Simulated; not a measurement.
**Simulated STM of Zr(0001)-(2x2)-Au, hcp site**

Aim: Tersoff-Hamann images and vacuum spectra of Zr(0001)-(2x2)-Au, hcp site.

Main program and level: unnamed code; plane-wave DFT, PBE-D3(BJ), built-in PAW, in the first sound run; inputs show where later runs differ.

## (1) The starting structure

The cell holds 17 atoms: 16 Zr and 1 Au. Its edges and angles: a = 6.460 Å, b = 6.460 Å, c = 27.283 Å, α = 90.0°, β = 90.0°, γ = 60.0°. Vacuum lies along c.

## (2) Relaxing the slab

The structure is relaxed first, because levels and dipoles at a surface follow the positions of the outer atoms.

The input, input.yaml:

```yaml
crystal:
  lattice:
    - [6.46, 0.0, 0.0]
    - [3.23, 5.5945241084, 0.0]
    - [0.0, 0.0, 27.2834993265]
  atoms:
    - { symbol: Zr, position: [0.33333333, 0.33333333, 0.3115436146] }
    - { symbol: Zr, position: [0.33333333, 0.83333333, 0.3115436146] }
    - { symbol: Zr, position: [0.83333333, 0.33333333, 0.3115436146] }
    - { symbol: Zr, position: [0.83333333, 0.83333333, 0.3115436146] }
    - { symbol: Zr, position: [0.0, 0.0, 0.4058385205] }
    - { symbol: Zr, position: [0.0, 0.5, 0.4058385205] }
    - { symbol: Zr, position: [0.5, 0.0, 0.4058385205] }
    - { symbol: Zr, position: [0.5, 0.5, 0.4058385205] }
    - { symbol: Zr, position: [0.33333333, 0.33333333, 0.5001334263] }
    - { symbol: Zr, position: [0.33333333, 0.83333333, 0.5001334263] }
    - { symbol: Zr, position: [0.83333333, 0.33333333, 0.5001334263] }
    - { symbol: Zr, position: [0.83333333, 0.83333333, 0.5001334263] }
    - { symbol: Zr, position: [0.0, 0.0, 0.5944283322] }
    - { symbol: Zr, position: [0.0, 0.5, 0.5944283322] }
    - { symbol: Zr, position: [0.5, 0.0, 0.5944283322] }
    - { symbol: Zr, position: [0.5, 0.5, 0.5944283322] }
    - { symbol: Au, position: [0.3333333333, 0.3333333333, 0.6884563854] }
kpoints:
  mp_grid: { grid: [5, 5, 1] }
hamiltonian:
  xc: pbe
  dispersion: d3bj
scf:
  occupations: { method: fermi_dirac, width: 0.1 }
  convergence: { dr2_threshold: 1.0e-08 }
efield:
  axis: 3
  dipole_correction: true
  ramp_position: 0.97
  ramp_width: 0.06
relax:
  f_tol: 0.015
  max_steps: 90
  constraints: [{ sites: [0, 1, 2, 3, 4, 5, 6, 7] }]
output:
  write_potential: true
  write_density: true
  volumetric_format: npy
```

Run with:

```bash
dft run input.yaml --threads 4 --pin off --max-ram 12288MiB --backend cpu --events-out ev --progress --plain --runs-dir out
```

Numbers of over 12 decimals in the logs are rounded to 6 here.

Log:

```text
Engine: dft, x86_64-unknown-linux-gnu
Pseudopotentials: kind: paw
Pseudopotential: Zr, paw, valence charge 12, recommended cutoff 420 eV (normal), Zr.paw
Pseudopotential: Au, paw, valence charge 19, recommended cutoff 420 eV (normal), Au.paw
Functional definition: PBE
  parameter kappa = 0.804
  parameter beta = 0.066725
  exchange = pbe_x(kappa = kappa, mu = beta*pi^2/3)
  correlation = pbe_c(beta = beta)
Crystal: 17 atoms, lattice volume = 986.043 Å³
Basis set: ecut = 420 eV, 19315 PW (Γ), exchange–correlation on 90×90×384 points (8 copies of the dense FFT grid, shifted against one another)
Bands: 127, of which v1, the nominal top of the filled ones, is band 106 counted from 1 (105 counted from 0)
Symmetry: 6 space group operations
Space group: P3m1 (ITA 156), of the structure as read, at distance tolerance 1.0e-4 Å
k-points: 5 of 25 (time reversal used)
Non-local potential: Zr, projectors of the file, l = 0: 3, l = 1: 2, l = 2: 2, l = 3: 2
Non-local potential: Au, projectors of the file, l = 0: 3, l = 1: 2, l = 2: 2, l = 3: 1
PAW form: soft (Blöchl's): semilocal exchange-correlation on the pseudo side does not see the compensation charge
PAW one-centre angular grid: Zr, 590 points (default); XC on 64 Gauss nodes
PAW one-centre angular grid: Au, 590 points (default); XC on 64 Gauss nodes
Initial density: superposition of atomic densities (neutral atoms: chi_scale 0, normalization atom), corrected by the library's trained network
Initial wavefunctions: pseudopotential atomic-orbital guess
Functional: x = pbe(κ = 0.804, μ = 0.219515), c = pbe(β = 0.066725)
SCF iter   1: F=—  HF=-80090.885338 eV  |F-HF|=—  |Δ(HF+E_count)|=         —  Δρ=5.61e-3  dr2=5.83e0  ethr=1.77e-3  p=-0.038 e·Å  D=-7.03e-3 V/Å  ΔV_dip=0.19 eV  dr2_dipole=7.44e-1  V_vac-E_F(+/−)=4.31/4.12 eV  ⟨swp⟩=9.4  Hψ=3039  notcnv=0
efield: sawtooth ramp at fractional position 0.9700 (set: `efield.ramp_position`, or a place that a band, a saddle search or an elastic batch's reference lends), width 0.0600; the density the first Hamiltonian is built on has a dipole p = -0.038 e·Å; the dipole correction subtracts the counter field D = -7.03e-3 V/Å, which shifts the + side's vacuum level by +0.19 eV against the − side's; the planar-averaged density in the ramp window peaks in size at 4.9e-5 e/Å³
preconditioner: auto → LDOS  [metal: Δε(μ)=0.061 eV  Ē_g=2.522 eV  σ=0.100 eV  W_gap=0.15  n_scr=150 (ndim 8)  ℏωp=10.2 eV  f_vac=0.522  D(μ)=27.85/eV (n_scr^D=204)  β→1.0]
SCF iter   2: F=—  HF=-80090.757588 eV  |F-HF|=—  |Δ(HF+E_count)|=   1.28e-1  Δρ=1.41e-3  dr2=4.85e-2  ethr=1.77e-3  p=-0.046 e·Å  D=-8.44e-3 V/Å  ΔV_dip=0.23 eV  dr2_dipole=1.25e-3  V_vac-E_F(+/−)=4.39/4.16 eV  ⟨swp⟩=1.8  Hψ=747  notcnv=0
SCF iter   3: F=—  HF=-80090.758711 eV  |F-HF|=—  |Δ(HF+E_count)|=   1.12e-3  Δρ=6.36e-4  dr2=1.53e-2  ethr=2.30e-5  p=-0.028 e·Å  D=-5.23e-3 V/Å  ΔV_dip=0.14 eV  dr2_dipole=4.42e-5  V_vac-E_F(+/−)=4.33/4.19 eV  ⟨swp⟩=2.2  Hψ=1195  notcnv=0
SCF iter   4: F=—  HF=-80090.757369 eV  |F-HF|=—  |Δ(HF+E_count)|=   1.34e-3  Δρ=1.73e-4  dr2=1.04e-3  ethr=7.27e-6  p=-0.032 e·Å  D=-5.85e-3 V/Å  ΔV_dip=0.16 eV  dr2_dipole=5.12e-5  V_vac-E_F(+/−)=4.34/4.18 eV  ⟨swp⟩=2.2  Hψ=1186  notcnv=0
SCF iter   5: F=—  HF=-80090.757368 eV  |F-HF|=—  |Δ(HF+E_count)|=   1.72e-6  Δρ=6.45e-5  dr2=1.40e-4  ethr=4.92e-7  p=-0.030 e·Å  D=-5.51e-3 V/Å  ΔV_dip=0.15 eV  dr2_dipole=3.68e-5  V_vac-E_F(+/−)=4.33/4.18 eV  ⟨swp⟩=3.2  Hψ=1282  notcnv=0
SCF iter   6: F=—  HF=-80090.757348 eV  |F-HF|=—  |Δ(HF+E_count)|=   1.96e-5  Δρ=3.27e-5  dr2=3.95e-5  ethr=6.62e-8  p=-0.030 e·Å  D=-5.50e-3 V/Å  ΔV_dip=0.15 eV  dr2_dipole=5.51e-6  V_vac-E_F(+/−)=4.34/4.19 eV  ⟨swp⟩=2.4  Hψ=830  notcnv=0
SCF iter   7: F=—  HF=-80090.757336 eV  |F-HF|=—  |Δ(HF+E_count)|=   1.18e-5  Δρ=1.20e-5  dr2=4.18e-6  ethr=1.87e-8  p=-0.030 e·Å  D=-5.43e-3 V/Å  ΔV_dip=0.15 eV  dr2_dipole=1.88e-7  V_vac-E_F(+/−)=4.33/4.19 eV  ⟨swp⟩=2.0  Hψ=809  notcnv=0
SCF iter   8: F=—  HF=-80090.757368 eV  |F-HF|=—  |Δ(HF+E_count)|=   3.19e-5  Δρ=3.12e-6  dr2=3.25e-7  ethr=1.98e-9  p=-0.029 e·Å  D=-5.41e-3 V/Å  ΔV_dip=0.15 eV  dr2_dipole=2.32e-10  V_vac-E_F(+/−)=4.33/4.19 eV  ⟨swp⟩=2.8  Hψ=919  notcnv=0
SCF iter   9: F=—  HF=-80090.757368 eV  |F-HF|=—  |Δ(HF+E_count)|=   1.16e-7  Δρ=1.27e-6  dr2=4.91e-8  ethr=1.54e-10  p=-0.029 e·Å  D=-5.39e-3 V/Å  ΔV_dip=0.15 eV  dr2_dipole=5.34e-11  V_vac-E_F(+/−)=4.33/4.19 eV  ⟨swp⟩=3.2  Hψ=1439  notcnv=0
SCF iter  10: F=-80090.757368 eV  HF=-80090.757368 eV  |F-HF|=4.90e-9  |Δ(HF+E_count)|=   1.28e-8  Δρ=3.65e-7  dr2=2.84e-9  ethr=4.74e-12  p=-0.029 e·Å  D=-5.39e-3 V/Å  ΔV_dip=0.15 eV  dr2_dipole=1.16e-11  V_vac-E_F(+/−)=4.33/4.19 eV  ⟨swp⟩=10.2  Hψ=4551  notcnv=0
SCF 1 converged in 10 iterations: F = -80090.757368 eV  dr2 = 2.84e-9
  greatest PAW one-centre occupation: 1.000 electrons in one spin orbital (limit 2), on the Au atom at site 16 (counted from 0), in its partial waves of l = 0
relax step   1: F+E_penalty+E_count = -80090.75736824 eV  Δ(F+E_penalty+E_count) = +0.000e0 eV  max|allowed force component| = 2.026e0 eV/Å  Δτ_max = 0.0000 Å  (10 SCF iters, accepted)
Initial density: handed on by an earlier stage of this run
Initial wavefunctions: those handed on with the density
iter 1 solved again at ethr=5.81e-4 eV; its pass at ethr=3.10e-3 eV (dr2=1.23e0 eV) is discarded
SCF iter   1: F=—  HF=-80091.264194 eV  |F-HF|=—  |Δ(HF+E_count)|=         —  Δρ=4.39e-3  dr2=1.40e0  ethr=5.81e-4  p=-0.029 e·Å  D=-5.39e-3 V/Å  ΔV_dip=0.15 eV  dr2_dipole=1.27e-1  V_vac-E_F(+/−)=4.33/4.18 eV  ⟨swp⟩=1.0  Hψ=1900  notcnv=0
efield: sawtooth ramp at fractional position 0.9700 (set: `efield.ramp_position`, or a place that a band, a saddle search or an elastic batch's reference lends), width 0.0600; the density the first Hamiltonian is built on has a dipole p = -0.029 e·Å; the dipole correction subtracts the counter field D = -5.39e-3 V/Å, which shifts the + side's vacuum level by +0.15 eV against the − side's; the planar-averaged density in the ramp window peaks in size at 1.8e-6 e/Å³
eigensolver tolerance schedule calibrated: the retry pair's looser diagonalisation under-reported the residual by θ = 0.12 (0.17/decade); ethr = c·dr2/N_el runs at the constant in force after the calibration composes with the one it found (an armed cap, an earlier calibration), c = 3.4e-2
preconditioner: auto → LDOS  [metal: Δε(μ)=0.031 eV  Ē_g=2.572 eV  σ=0.100 eV  W_gap=0.08  n_scr=150 (ndim 8)  ℏωp=10.2 eV  f_vac=0.524  D(μ)=28.69/eV (n_scr^D=216)  β→1.0]
[...]
relax step   4: F+E_penalty+E_count = -80091.49157742 eV  Δ(F+E_penalty+E_count) = -7.563e-2 eV  max|allowed force component| = 1.037e-1 eV/Å  Δτ_max = 0.1959 Å  (10 SCF iters, accepted)
[...]
relax step   5: F+E_penalty+E_count = -80091.50148544 eV  Δ(F+E_penalty+E_count) = -9.908e-3 eV  max|allowed force component| = 5.456e-2 eV/Å  Δτ_max = 0.0512 Å  (9 SCF iters, accepted)
SCF iter   1: F=—  HF=-80091.502714 eV  |F-HF|=—  |Δ(HF+E_count)|=         —  Δρ=4.07e-4  dr2=7.85e-3  ethr=1.25e-4  p=0.001 e·Å  D=2.52e-4 V/Å  ΔV_dip=-0.01 eV  dr2_dipole=8.54e-4  V_vac-E_F(+/−)=4.18/4.19 eV  ⟨swp⟩=2.0  Hψ=938  notcnv=0
efield: sawtooth ramp at fractional position 0.9700 (set: `efield.ramp_position`, or a place that a band, a saddle search or an elastic batch's reference lends), width 0.0600; the density the first Hamiltonian is built on has a dipole p = 0.001 e·Å; the dipole correction subtracts the counter field D = 2.52e-4 V/Å, which shifts the + side's vacuum level by -0.01 eV against the − side's; the planar-averaged density in the ramp window peaks in size at 1.5e-6 e/Å³
preconditioner: auto → LDOS  [metal: Δε(μ)=0.012 eV  Ē_g=2.744 eV  σ=0.100 eV  W_gap=0.03  n_scr=150 (ndim 8)  ℏωp=10.2 eV  f_vac=0.532  D(μ)=26.98/eV (n_scr^D=174)  β→1.0]
SCF iter   2: F=—  HF=-80091.502367 eV  |F-HF|=—  |Δ(HF+E_count)|=   3.48e-4  Δρ=1.51e-4  dr2=5.61e-4  ethr=3.72e-6  p=0.002 e·Å  D=3.15e-4 V/Å  ΔV_dip=-0.01 eV  dr2_dipole=4.88e-5  V_vac-E_F(+/−)=4.18/4.19 eV  ⟨swp⟩=2.0  Hψ=937  notcnv=0
SCF iter   3: F=—  HF=-80091.502348 eV  |F-HF|=—  |Δ(HF+E_count)|=   1.86e-5  Δρ=7.79e-5  dr2=1.69e-4  ethr=2.66e-7  p=0.001 e·Å  D=1.64e-4 V/Å  ΔV_dip=-0.00 eV  dr2_dipole=6.52e-6  V_vac-E_F(+/−)=4.18/4.19 eV  ⟨swp⟩=2.2  Hψ=1237  notcnv=0
SCF iter   4: F=—  HF=-80091.502315 eV  |F-HF|=—  |Δ(HF+E_count)|=   3.34e-5  Δρ=2.07e-5  dr2=1.27e-5  ethr=7.99e-8  p=0.001 e·Å  D=1.86e-4 V/Å  ΔV_dip=-0.01 eV  dr2_dipole=3.69e-7  V_vac-E_F(+/−)=4.18/4.19 eV  ⟨swp⟩=2.0  Hψ=950  notcnv=0
SCF iter   5: F=—  HF=-80091.502339 eV  |F-HF|=—  |Δ(HF+E_count)|=   2.48e-5  Δρ=6.83e-6  dr2=1.40e-6  ethr=6.04e-9  p=0.001 e·Å  D=1.75e-4 V/Å  ΔV_dip=-0.00 eV  dr2_dipole=6.09e-9  V_vac-E_F(+/−)=4.18/4.19 eV  ⟨swp⟩=2.4  Hψ=970  notcnv=0
SCF iter   6: F=—  HF=-80091.502340 eV  |F-HF|=—  |Δ(HF+E_count)|=   3.46e-7  Δρ=3.00e-6  dr2=2.80e-7  ethr=6.65e-10  p=0.001 e·Å  D=1.72e-4 V/Å  ΔV_dip=-0.00 eV  dr2_dipole=6.04e-12  V_vac-E_F(+/−)=4.18/4.19 eV  ⟨swp⟩=2.4  Hψ=1043  notcnv=0
SCF iter   7: F=—  HF=-80091.502340 eV  |F-HF|=—  |Δ(HF+E_count)|=   4.81e-8  Δρ=8.63e-7  dr2=2.10e-8  ethr=1.33e-10  p=0.001 e·Å  D=1.69e-4 V/Å  ΔV_dip=-0.00 eV  dr2_dipole=8.22e-11  V_vac-E_F(+/−)=4.18/4.19 eV  ⟨swp⟩=2.4  Hψ=998  notcnv=0
SCF iter   8: F=-80091.502340 eV  HF=-80091.502340 eV  |F-HF|=4.37e-9  |Δ(HF+E_count)|=   4.95e-9  Δρ=3.39e-7  dr2=1.81e-9  ethr=4.74e-12  p=0.001 e·Å  D=1.69e-4 V/Å  ΔV_dip=-0.00 eV  dr2_dipole=1.07e-10  V_vac-E_F(+/−)=4.18/4.19 eV  ⟨swp⟩=9.8  Hψ=4501  notcnv=0
SCF 6 converged in 8 iterations: F = -80091.502340 eV  dr2 = 1.81e-9
relax step   6: F+E_penalty+E_count = -80091.50233985 eV  Δ(F+E_penalty+E_count) = -8.544e-4 eV  max|allowed force component| = 7.467e-3 eV/Å  Δτ_max = 0.0180 Å  (8 SCF iters, accepted)
NSCF: frozen V_eff on 5 k-points
the band table was solved once a step of the walk had ended and its energy, with any forces and stress, was formed, with the checks that follow a solve (2579 applications of the Hamiltonian). They found nothing against the state; the energy, forces and stress were not computed again (output.eigenvalues in the input reference)
SCF converged after 8 iterations
Free energy (F): -80091.502340 eV
Harris-Foulkes:  -80091.502340 eV  (|F-HF|=4.37e-9)
Internal energy: -80090.632076 eV  (E = F + TS)
E sigma→0 (E₀):  -80091.067208 eV
Entropy (-TS):   -0.870264 eV (-51.192 meV/atom)
Fermi energy:    3.194966 eV
Dipole field:    D = 0.000163 V/Å  (p = 0.000886 e·Å, saw-weighted, corrected)
Work function:   Φ+ = 4.1817 eV   Φ− = 4.1861 eV
Levels:          The Fermi level and band energies are counted from a zero that moves with the ramp; work functions are not
--- Per-component energies (eV) ---
  E_band       = -4159.423988
  E_kinetic    = 5915.796261
  E_local      = -191463.107806  (includes V_loc(G=0)·N_el)
  E_nonlocal   = 1365.667699
  E_hartree    = 92493.839027
  E_xc         = -2801.978148
  E_vxc        = -3312.908442  (∫ρ·V_xc dr)
  E_paw        = -56973.418159  (= ΣΔE_a)
  E_vpaw       = -1652.582215  (= ΣTr[D̂ρ^β])
  E_aug_tail   = 0.001811  (compensation charges beyond the density's cutoff)
  E_efield     = 0.000000  (sawtooth field / dipole correction)
  E_vefield    = 0.026655  (∫n·V_field dr)
  E_ewald      = 71379.371018
  E_disp       = -6.803780  (pairwise vdW)
  E_smearing   = -0.870264  (= −TS)
  E_closure    = 0.000000  (closes the sum)
  Σ components = -80091.502340   (vs F -80091.502340, Δ=0.00e0)
--- Forces (eV/Å), atoms counted from 1 ---
  atom   1  Zr     0.00000000    -0.00000000     0.52114215
  atom   2  Zr    -0.00219583     0.00126777     0.52823175
  atom   3  Zr     0.00000000    -0.00253553     0.52823175
  atom   4  Zr     0.00219583     0.00126777     0.52823175
  atom   5  Zr    -0.00000000     0.00000000    -0.48751760
  atom   6  Zr     0.00181763    -0.00104941    -0.53848593
  atom   7  Zr    -0.00000000     0.00209882    -0.53848593
  atom   8  Zr    -0.00181763    -0.00104941    -0.53848593
  atom   9  Zr     0.00000000    -0.00000000    -0.00065625
  atom  10  Zr    -0.00646671     0.00373356    -0.00061441
  atom  11  Zr     0.00000000    -0.00746711    -0.00061441
  atom  12  Zr     0.00646671     0.00373356    -0.00061441
  atom  13  Zr     0.00000000     0.00000000    -0.00189951
  atom  14  Zr     0.00140108    -0.00080892     0.00229571
  atom  15  Zr    -0.00000000     0.00161783     0.00229571
  atom  16  Zr    -0.00140108    -0.00080892     0.00229571
  atom  17  Au    -0.00000000    -0.00000000    -0.00536102
  max |Σ_I F_I| component: 1.08e-5 eV/Å
--- Band table (eV; the first three rows and the last of 5) ---
  k-point 0: bands = [... 102 lower, 3.3073, 3.6956, 3.8374, 3.8501, 3.8501, 3.9641, 3.9723, 3.9723, ... 17 higher]
  k-point 1: bands = [... 102 lower, 3.2648, 3.4427, 3.4847, 3.5612, 3.5690, 3.6278, 3.7218, 3.7656, ... 17 higher]
  k-point 2: bands = [... 102 lower, 2.9533, 3.0050, 3.0633, 3.0768, 3.1511, 3.2120, 3.2972, 3.4167, ... 17 higher]
  k-point 4: bands = [... 102 lower, 2.6218, 2.7612, 2.8242, 2.9341, 2.9836, 3.0962, 3.1434, 3.2875, ... 17 higher]
--- Relaxed structure (6 steps of the walk, 6 accepted, 0 SCFs on fresh bases) ---
  F+E_penalty+E_count = -80091.50233985 eV   max|allowed force component| = 7.467e-3 eV/Å
  atoms:
    - { symbol: Zr, position: [0.333333, 0.333333, 0.3115436146] }
    - { symbol: Zr, position: [0.333333, 0.833333, 0.3115436146] }
    - { symbol: Zr, position: [0.833333, 0.333333, 0.3115436146] }
    - { symbol: Zr, position: [0.833333, 0.833333, 0.3115436146] }
    - { symbol: Zr, position: [7.61917778622365e-18, 7.619177786223648e-18, 0.405839] }
    - { symbol: Zr, position: [0.0, 0.500000, 0.405839] }
    - { symbol: Zr, position: [0.500000, 7.619177786223648e-18, 0.405839] }
    - { symbol: Zr, position: [0.5, 0.500000, 0.405839] }
    - { symbol: Zr, position: [0.333333, 0.333333, 0.501161] }
    - { symbol: Zr, position: [0.329181, 0.835410, 0.500707] }
    - { symbol: Zr, position: [0.835410, 0.329181, 0.500707] }
    - { symbol: Zr, position: [0.835410, 0.835410, 0.500707] }
    - { symbol: Zr, position: [6.887866037961612e-18, 7.619177786223648e-18, 0.592089] }
    - { symbol: Zr, position: [-0.00628209, 0.503141, 0.590680] }
    - { symbol: Zr, position: [0.503141, -0.00628209, 0.590680] }
    - { symbol: Zr, position: [0.503141, 0.503141, 0.590680] }
    - { symbol: Au, position: [0.333333, 0.333333, 0.665609] }
```

The job ended after 48 s (4 threads of Intel Xeon Platinum 8559C (Emerald Rapids), shared host; peak memory 2.7 GiB).

Relaxation path:

```tsv
step	energy less that of the first step (eV)	largest force component (eV/Å)
1	0.0000	2.0264
2	-0.4212	1.5804
3	-0.6586	0.6155
4	-0.7342	0.1037
5	-0.7441	0.0546
6	-0.7450	0.0075
```

Forces are held to the 6 operations that the run works with; a distortion that breaks them can't arise in this run.

The atoms that moved most (Å):

```tsv
atom	dx	dy	dz	length
Au17	0.000	0.000	-0.623	0.623
Zr14	-0.030	0.018	-0.102	0.108
Zr16	0.030	0.018	-0.102	0.108
Zr15	0.000	-0.035	-0.102	0.108
Zr13	0.000	0.000	-0.064	0.064
Zr9	0.000	0.000	0.028	0.028
Zr12	0.020	0.012	0.016	0.028
Zr10	-0.020	0.012	0.016	0.028
```

This step gave:

| Property | Result |
| --- | --- |
| energy at zero smearing | -80091.0672 eV |
| work function, upper face | 4.182 eV |
| dipole along the normal | 8.86e-4 e·Å |

The relaxation took 6 steps and lowered the energy by 0.74 eV; the largest force on the free atoms ends at 0.0075 eV/Å.

The work function of the upper face is 4.18 eV.

(Continued in part 2 of 4.)

[Logs are printed without paths, hosts, clocks, repeated set-up lines and the standing remarks that a program may print on its own settings, such as how far it seeks lower states.]

[Hosts, paths, dates, database ids (printed as entryN), source tags and the programs' standing remarks are cut or masked in the printed files.]
